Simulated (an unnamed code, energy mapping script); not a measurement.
# VSe2 in a distorted CdI2 structure: exchange couplings from total energies, part 2 of 2

Aim: the exchange couplings of VSe2 in a distorted CdI2 structure from the energies of a few collinear orders, and the ordering temperature that they give.

PBE with U = 3.2 eV on V d, ortho-atomic projectors; plane waves, U on orthogonalised atomic orbitals unless named otherwise, collinear spin, no spin–orbit coupling.

So far. Step 4 (Order 1: parallel, cell A of 6 atoms): The run ends ferromagnetic.

## 5. Compensated +− start in cell A (6 atoms)

This order reverses 4 of the 4 neighbours at 3.40 Å and 0 of the 2 neighbours at 3.56 Å, counted for an average magnetic atom.

Contents of input.yaml:

```yaml
crystal:
  lattice:
    - [-1.781383727, 3.085389861, 0.0]
    - [-5.008043371, -2.891448851, 0.028482642]
    - [3.371215529, -0.110537345, 5.827864003]
  atoms:
    - { symbol: V, position: [0.5, 0.5, 0.0], spin: 2.0 }
    - { symbol: V, position: [0.0, 0.0, 0.0], spin: -2.0 }
    - { symbol: Se, position: [0.131341816, 0.463516237, 0.262683634] }
    - { symbol: Se, position: [0.631341817, 0.963516237, 0.262683634] }
    - { symbol: Se, position: [0.868658184, 0.536483763, 0.737316366] }
    - { symbol: Se, position: [0.368658184, 0.036483763, 0.737316366] }
magnetization:
  spin_polarized: true
kpoints:
  mp_grid: { grid: [8, 5, 8] }
hamiltonian:
  xc: pbe
  hubbard:
    sites:
      - { species: V, l: d, u_eff: 3.2 }
      - { site: 0, l: d, u_eff: 3.2, starting_ns: [{ spin: up, occupation_matrix: v1_major }, { spin: down, occupation_matrix: v1_minor }] }
      - { site: 1, l: d, u_eff: 3.2, starting_ns: [{ spin: up, occupation_matrix: v1_minor }, { spin: down, occupation_matrix: v1_major }] }
    projectors: ortho-atomic
    occupation_matrices:
      v1_major:
        matrix:
          - [0.313, -0.057, -0.033, 0.065, 0.113]
          - [-0.057, 0.649, 0.022, -0.031, -0.175]
          - [-0.033, 0.022, 0.623, -0.139, -0.031]
          - [0.065, -0.031, -0.139, 0.51, 0.156]
          - [0.113, -0.175, -0.031, 0.156, 0.69]
      v1_minor:
        matrix:
          - [0.102, 0.012, 0.007, -0.004, -0.006]
          - [0.012, 0.26, 0.013, 0.012, 0.119]
          - [0.007, 0.013, 0.246, 0.105, 0.012]
          - [-0.004, 0.012, 0.105, 0.165, -0.004]
          - [-0.006, 0.119, 0.012, -0.004, 0.16]
scf:
  occupations: { method: fermi_dirac, width: 0.05 }
output:
  eigenvalues: true
  write_density: true
  write_potential: true
  elf: true
  volumetric_format: npy
```

On the command line:

```bash
$ dft run input.yaml --threads 4 --pin off --max-ram 8192MiB --backend cpu --events-out ev --progress --plain --runs-dir out
```

Numbers of over 12 decimals in the logs are rounded to 6 here.

The log of the run:

```text
[...]
Crystal: 6 atoms, lattice volume = 120.359 Å³
Basis set: ecut = 420 eV, 2333 PW (Γ)
Bands: 57, of which v1, the nominal top of the filled ones, is band 45 counted from 1 (44 counted from 0)
Symmetry: 2 space group operations
k-points: 162 of 320
[...]
Starting moments: Σ|m| = 4 μB on 2 of 6 sites
[...]
SCF iter   1: F=—  HF=-27703.674160 eV  |F-HF|=—  |Δ(HF+E_count)|=         —  Δρ=7.39e-2 (↑7.39e-2 ↓7.39e-2)  dr2=5.64e1  dr2_m=5.03e-1  M=0.000 μB ∫|m|=5.129 μB  β_m=1.00  ethr=3.10e-3  ⟨swp⟩=5.9  Hψ=30439  notcnv=0  defer=38
[...]
SCF iter  22: F=-27699.138554 eV  HF=-27699.138554 eV  |F-HF|=5.20e-10  |Δ(HF+E_count)|=   1.25e-7  Δρ=1.18e-6 (↑1.18e-6 ↓1.18e-6)  dr2=2.61e-9  dr2_m=8.10e-10  M=0.000 μB ∫|m|=3.984 μB  ethr=1.11e-10  ⟨swp⟩=9.0  Hψ=25213  notcnv=0
SCF 1 converged in 22 iterations: F = -27699.138554 eV  dr2 = 2.61e-9
[...]
SCF converged after 22 iterations
Magnetization: 0.0000 μB (45.0000 up, 45.0000 down)
Absolute magnetization: 3.9782 μB (∫|ρ↑−ρ↓|, with the PAW one-centre terms)
[...]
Per-site moments (μB) at R_I (Å): [(1.572065, 1.018926), (-1.572065, 1.018926), (-0.035902, 1.018926), (0.035902, 1.018926), (-0.035902, 1.018926), (0.035902, 1.018926)]
Free energy (F): -27699.138554 eV
[...]
Internal energy: -27699.116410 eV  (E = F + TS)
E sigma→0 (E₀):  -27699.127482 eV
Entropy (-TS):   -0.022144 eV (-3.691 meV/atom)
Fermi energy:    10.394416 eV
[...]
--- Specified on-site occupations, and those of the state reported ---
  electrons in the specified blocks: 7.4360 specified, 7.4505 found
[...]
--- Band table (eV; the first three rows and the last of 324) ---
  k-point 0 ↑: bands = [... 41 lower, 9.5512, 9.5731, 11.0495, 11.1522, 11.3234, 11.5163, 12.3194, 12.8311, ... 8 higher]
  k-point 1 ↑: bands = [... 41 lower, 9.4556, 9.6092, 10.4946, 11.1007, 11.4713, 11.5097, 12.3745, 12.8830, ... 8 higher]
  k-point 2 ↑: bands = [... 41 lower, 9.2744, 9.5650, 9.6546, 10.9829, 11.3692, 11.5848, 12.4526, 12.9931, ... 8 higher]
  k-point 161 ↓: bands = [... 41 lower, 8.7480, 9.2343, 9.4725, 9.7772, 10.0654, 11.5667, 12.7321, 13.1577, ... 8 higher]
Occupation matrices written to <dir>
```

The job ended after 39 s (4 threads of Arm Neoverse V1, shared host; peak memory 1.7 GiB).

Spin moment in the sphere by atom:

```csv
atom,spin moment in the sphere (μB)
V1,1.57
V2,-1.57
Se3,-0.04
Se4,0.04
Se5,-0.04
Se6,0.04
```

The run ends antiferromagnetic, 11.07 meV a magnetic atom above the parallel order of its cell (energies taken at zero occupation width, not the printed F).

Spin density in the ac plane at fractional y = 0.000, with atoms of V and Se within 0.2 Å of it.

Ten even steps from '_' (-2.0 e/Å³) to '@' (0.0 e/Å³), each cell a mean:
```
--++%%@@@@@@@@@@@@@@@@%%**--
##%%@@@@@@@@@@@@@@@@@@@@%%##
@@@@@@@@@@@@@@@@@@@@@@@@@@@@
@@@@@@@@@@@@@@@@@@@@@@@@@@@@
@@@@@@@@@@@@@@@@@@@@@@@@@@@@
@@@@@@@@@@@@@@@@@@@@@@@@@@@@
@@@@@@@@@@@@@@@@@@@@@@@@@@@@
@@@@@@@@@@@@@@@@@@@@@@@@@@@@
@@@@@@@@@@@@@@@@@@@@@@@@@@@@
@@@@@@@@@@@@@@@@@@@@@@@@@@@@
@@@@@@@@@@@@@@@@@@@@@@@@@@@@
@@@@@@@@@@@@@@@@@@@@@@@@@@@@
@@@@@@@@@@@@@@@@@@@@@@@@@@@@
@@@@@@@@@@@@@@@@@@@@@@@@@@@@
@@@@@@@@@@@@@@@@@@@@@@@@@@@@
@@@@@@@@@@@@@@@@@@@@@@@@@@@@
@@@@@@@@@@@@@@@@@@@@@@@@@@@@
@@@@@@@@@@@@@@@@@@@@@@@@@@@@
@@@@@@@@@@@@@@@@@@@@@@@@@@@@
@@@@@@@@@@@@@@@@@@@@@@@@@@@@
@@@@@@@@@@@@@@@@@@@@@@@@@@@@
%%%%@@@@@@@@@@@@@@@@@@@@@@@@
--++##@@@@@@@@@@@@@@@@@@%%**
__::**%%@@@@@@@@@@@@@@%%**::
```
Columns run along a (3.6 Å), rows up along c (6.7 Å). Atoms in or near the plane, at fractional coordinates: V at (0.00, 0.00), Se at (0.63, 0.26), Se at (0.37, 0.74).

ELF in the ac plane at fractional y = 0.000, with atoms of V and Se within 0.2 Å of it. It is the smooth field of the valence electrons, not physical close to the nuclei.

Values, 24 rows by 14 columns, each cell a mean:
```
0.74 0.73 0.56 0.21 0.13 0.23 0.30 0.31 0.25 0.14 0.15 0.47 0.71 0.74
0.68 0.55 0.31 0.20 0.35 0.49 0.54 0.54 0.46 0.28 0.18 0.38 0.61 0.70
0.30 0.23 0.28 0.51 0.67 0.70 0.70 0.70 0.68 0.54 0.28 0.20 0.28 0.35
0.15 0.34 0.60 0.76 0.77 0.73 0.72 0.76 0.78 0.73 0.49 0.20 0.11 0.09
0.37 0.64 0.78 0.79 0.70 0.59 0.59 0.72 0.79 0.79 0.64 0.33 0.15 0.15
0.58 0.76 0.80 0.70 0.45 0.28 0.36 0.65 0.79 0.78 0.66 0.35 0.19 0.26
0.65 0.77 0.79 0.63 0.34 0.24 0.38 0.69 0.79 0.76 0.58 0.26 0.16 0.31
0.66 0.78 0.80 0.71 0.55 0.53 0.66 0.79 0.79 0.68 0.40 0.14 0.12 0.32
0.64 0.78 0.83 0.82 0.79 0.79 0.82 0.81 0.72 0.52 0.21 0.07 0.09 0.29
0.51 0.72 0.81 0.85 0.85 0.85 0.81 0.70 0.49 0.24 0.08 0.04 0.07 0.19
0.26 0.50 0.68 0.77 0.78 0.73 0.59 0.35 0.17 0.09 0.08 0.08 0.08 0.10
0.12 0.22 0.37 0.49 0.48 0.36 0.22 0.12 0.14 0.23 0.32 0.31 0.21 0.12
0.16 0.09 0.09 0.11 0.10 0.09 0.15 0.33 0.54 0.69 0.75 0.72 0.60 0.38
0.34 0.13 0.06 0.04 0.07 0.19 0.42 0.68 0.79 0.84 0.85 0.83 0.78 0.64
0.52 0.22 0.07 0.07 0.21 0.49 0.71 0.82 0.83 0.82 0.83 0.84 0.82 0.75
0.58 0.27 0.10 0.15 0.43 0.68 0.79 0.79 0.70 0.61 0.65 0.77 0.81 0.77
0.57 0.27 0.14 0.28 0.60 0.75 0.80 0.66 0.42 0.30 0.44 0.70 0.79 0.76
0.51 0.24 0.19 0.41 0.70 0.79 0.78 0.56 0.31 0.25 0.47 0.73 0.79 0.75
0.36 0.17 0.19 0.44 0.71 0.80 0.79 0.64 0.48 0.50 0.67 0.79 0.79 0.68
0.14 0.09 0.12 0.30 0.61 0.76 0.79 0.74 0.70 0.73 0.77 0.77 0.64 0.38
0.22 0.23 0.19 0.19 0.40 0.64 0.73 0.72 0.72 0.73 0.71 0.55 0.31 0.20
0.61 0.61 0.49 0.26 0.22 0.41 0.57 0.61 0.61 0.57 0.42 0.24 0.28 0.47
0.75 0.75 0.68 0.37 0.13 0.19 0.31 0.37 0.35 0.26 0.15 0.25 0.56 0.73
0.69 0.74 0.69 0.35 0.10 0.12 0.19 0.22 0.19 0.12 0.12 0.40 0.69 0.73
```
Columns run along a (3.6 Å), rows up along c (6.7 Å). Atoms in or near the plane, at fractional coordinates: V at (0.00, 0.00), Se at (0.63, 0.26), Se at (0.37, 0.74).

## 6. Run 3 (parallel; cell B, 6 atoms)

The parallel order again, as the reference for this cell.

This run holds the same structure in another cell (a 3.563 → 3.396 Å, b 5.783 → 5.842 Å, c 6.734 → 6.076 Å, α 114.9 → 90.3°, β 105.3 → 93.2°, γ 90.0 → 90.5°).

Contents of input.yaml:

```yaml
crystal:
  lattice:
    - [-3.394713549, 0.096970505, 0.014241321]
    - [0.02349802, 0.01356684, -5.842105324]
    - [0.168053905, -6.073809217, 0.014241321]
  atoms:
    - { symbol: V, position: [0.5, 0.0, 0.5], spin: 2.0 }
    - { symbol: V, position: [0.0, 0.0, 0.0], spin: 2.0 }
    - { symbol: Se, position: [0.498261629, 0.737316366, 0.16608721] }
    - { symbol: Se, position: [0.998261629, 0.737316366, 0.66608721] }
    - { symbol: Se, position: [0.001738371, 0.262683634, 0.33391279] }
    - { symbol: Se, position: [0.501738371, 0.262683634, 0.83391279] }
magnetization:
  spin_polarized: true
kpoints:
  mp_grid: { grid: [8, 5, 5] }
hamiltonian:
  xc: pbe
  hubbard:
    sites:
      - { species: V, l: d, u_eff: 3.2 }
      - { site: 0, l: d, u_eff: 3.2, starting_ns: [{ spin: up, occupation_matrix: v1_major }, { spin: down, occupation_matrix: v1_minor }] }
      - { site: 1, l: d, u_eff: 3.2, starting_ns: [{ spin: up, occupation_matrix: v1_major }, { spin: down, occupation_matrix: v1_minor }] }
    projectors: ortho-atomic
    occupation_matrices:
      v1_major:
        matrix:
          - [0.313, -0.057, -0.033, 0.065, 0.113]
          - [-0.057, 0.649, 0.022, -0.031, -0.175]
          - [-0.033, 0.022, 0.623, -0.139, -0.031]
          - [0.065, -0.031, -0.139, 0.51, 0.156]
          - [0.113, -0.175, -0.031, 0.156, 0.69]
      v1_minor:
        matrix:
          - [0.102, 0.012, 0.007, -0.004, -0.006]
          - [0.012, 0.26, 0.013, 0.012, 0.119]
          - [0.007, 0.013, 0.246, 0.105, 0.012]
          - [-0.004, 0.012, 0.105, 0.165, -0.004]
          - [-0.006, 0.119, 0.012, -0.004, 0.16]
scf:
  occupations: { method: fermi_dirac, width: 0.05 }
output:
  eigenvalues: true
```

The log of the run:

```text
[...]
Crystal: 6 atoms, lattice volume = 120.359 Å³
Basis set: ecut = 420 eV, 2357 PW (Γ)
Bands: 57, of which v1, the nominal top of the filled ones, is band 45 counted from 1 (44 counted from 0)
Symmetry: 4 space group operations
[...]
k-points: 101 of 200
[...]
Starting moments: Σ|m| = 4 μB on 2 of 6 sites
[...]
k-point 1 ↑: bands = [... 41 lower, 8.9880, 9.0852, 9.6822, 10.1049, 10.4702, 11.0240, 11.0953, 11.4700, ... 8 higher]
  k-point 2 ↑: bands = [... 41 lower, 8.5483, 9.2025, 9.8032, 9.8837, 10.4427, 10.6212, 10.9941, 11.3321, ... 8 higher]
  k-point 100 ↓: bands = [... 41 lower, 8.8555, 9.1819, 9.2867, 12.2457, 12.6799, 13.3741, 13.3994, 13.4782, ... 8 higher]
Occupation matrices written to <dir>
[key lines of the parts left out:]
SCF converged after 18 iterations
Magnetization: 2.4765 μB (46.2382 up, 43.7618 down)
Free energy (F): -27699.164695 eV
Fermi energy:    10.524288 eV
```

Wall time 42 s (4 threads); peak memory 1.3 GiB.

The run ends ferromagnetic. For each magnetic atom its energy differs from the parallel run of the first cell by -3.33 meV, an error that one common reference would have brought in.

## 7. Run 4 (compensated +−; cell B, 6 atoms)

This order reverses 2 of the 4 neighbours at 3.40 Å and 2 of the 2 neighbours at 3.56 Å, counted for an average magnetic atom.

Edit input.yaml of step 6 so:

```diff
@@ -7,3 +7,3 @@
     - { symbol: V, position: [0.5, 0.0, 0.5], spin: 2.0 }
-    - { symbol: V, position: [0.0, 0.0, 0.0], spin: 2.0 }
+    - { symbol: V, position: [0.0, 0.0, 0.0], spin: -2.0 }
     - { symbol: Se, position: [0.498261629, 0.737316366, 0.16608721] }
@@ -22,3 +22,3 @@
       - { site: 0, l: d, u_eff: 3.2, starting_ns: [{ spin: up, occupation_matrix: v1_major }, { spin: down, occupation_matrix: v1_minor }] }
-      - { site: 1, l: d, u_eff: 3.2, starting_ns: [{ spin: up, occupation_matrix: v1_major }, { spin: down, occupation_matrix: v1_minor }] }
+      - { site: 1, l: d, u_eff: 3.2, starting_ns: [{ spin: up, occupation_matrix: v1_minor }, { spin: down, occupation_matrix: v1_major }] }
     projectors: ortho-atomic
```

The log of the run:

```text
[...]
Crystal: 6 atoms, lattice volume = 120.359 Å³
Basis set: ecut = 420 eV, 2357 PW (Γ)
Bands: 57, of which v1, the nominal top of the filled ones, is band 45 counted from 1 (44 counted from 0)
Symmetry: 2 space group operations
[...]
k-points: 101 of 200
[...]
Starting moments: Σ|m| = 4 μB on 2 of 6 sites
[...]
k-point 1 ↑: bands = [... 41 lower, 9.2492, 9.8700, 10.4777, 10.9226, 11.1375, 11.2736, 12.1135, 13.2412, ... 8 higher]
  k-point 2 ↑: bands = [... 41 lower, 9.3249, 9.9430, 10.1731, 10.3915, 10.9101, 11.1799, 12.0946, 13.4654, ... 8 higher]
  k-point 100 ↓: bands = [... 41 lower, 8.6806, 9.0408, 9.2212, 9.4515, 10.1445, 11.9988, 12.9335, 12.9916, ... 8 higher]
Occupation matrices written to <dir>
[key lines of the parts left out:]
SCF converged after 25 iterations
Magnetization: -0.0000 μB (45.0000 up, 45.0000 down)
Free energy (F): -27699.156587 eV
Fermi energy:    10.314062 eV
```

The job ended after 64 s (4 threads; peak memory 1.3 GiB; 4.2 min of CPU time).

The run ends antiferromagnetic, 6.11 meV a magnetic atom above the parallel order of its cell (energies taken at zero occupation width, not the printed F).

## 8. Mapping onto a Heisenberg model

Each energy difference is a sum of couplings weighted by the pairs that the order reverses. A few near shells are fitted to the differences by least squares. Energies are those extrapolated to zero occupation width, not the free energies F.

The orders side by side; each is measured from the parallel order in the same cell and on the same mesh:

```csv
order,atoms,energy (meV a magnetic atom),moments (μB),moments kept as typed,"opposed neighbours at 3.40, 3.56 Å"
parallel in cell A,6,0.00,1.54,yes,"0, 0"
compensated +− in cell A,6,11.07,1.57,yes,"4, 0"
parallel in cell B,6,0.00,1.54,yes,"0, 0"
compensated +− in cell B,6,6.11,1.59,yes,"2, 2"
```

Fitted to E = −Σ J e·e over ordered pairs of unit vectors (J > 0 favours parallel moments):

```csv
pair,distance (Å),neighbours,J (meV)
V–V,3.40,4,1.38
V–V,3.56,2,0.144
```

Limits of this fit: near shells that these orders cannot separate enter the values; the parallel runs differ by 3.3 meV between cells, so mesh or basis is not converged.

## 9. Summary of results

```
lowest order tried                                            : parallel
largest fitted value (a combination of shells), V–V at 3.40 Å : 1.38 meV
```

What this shows: Of the orders tried, VSe2 in a distorted CdI2 structure prefers parallel moments under PBE+U (3.2 eV). How the layers stack magnetically is not fixed by these couplings. The largest fitted coupling is the V–V pair at 3.40 Å, ferromagnetic at 1.4 meV, across a ligand at about 85°. The orders also reverse pairs at 5.78, 5.84 and 6.08 Å, which are not fitted, so the fitted values hold their part too. 2 energy differences fix 2 couplings with none to spare, so the fit tests nothing. In the fitted orders moments change by up to 3.5 % against the parallel run of the same cell, so their size stays put. Every order is gapless on its mesh at this level. In a metal exchange reaches farther, and a short model of fixed moments is less apt; where the compound is in fact an insulator, these couplings come from a wrongly metallic state. With a near shell that the orders cannot separate, no temperature is given. The fit is in doubt: the parallel runs differ by 3.3 meV between cells, so mesh or basis is not converged. The couplings are then rough, the small ones most of all. The program narrowed the symmetry for the carried occupation matrices. Where that marks an ordered orbital filling, bonds of one length need not share one coupling; each fitted J is a mean over the bonds that the orders reverse. The cell was built from a prototype and relaxed; a distortion that needs a larger cell, or another structure that the compound may prefer, is not captured.

[Logs and program files are shortened in this print: banners, set-up blocks, solver, clock and traceback lines can be left out without a mark of their own.]

[Logs are printed without paths, hosts, clocks, repeated set-up lines and the standing remarks that a program may print on its own settings, such as how far it seeks lower states.]

[Hosts, paths, dates, database ids (printed as entryN), source tags and the programs' standing remarks are cut or masked in the printed files.]

[Where a cell is said to come from a database of computed structures, the database is the Materials Project.]
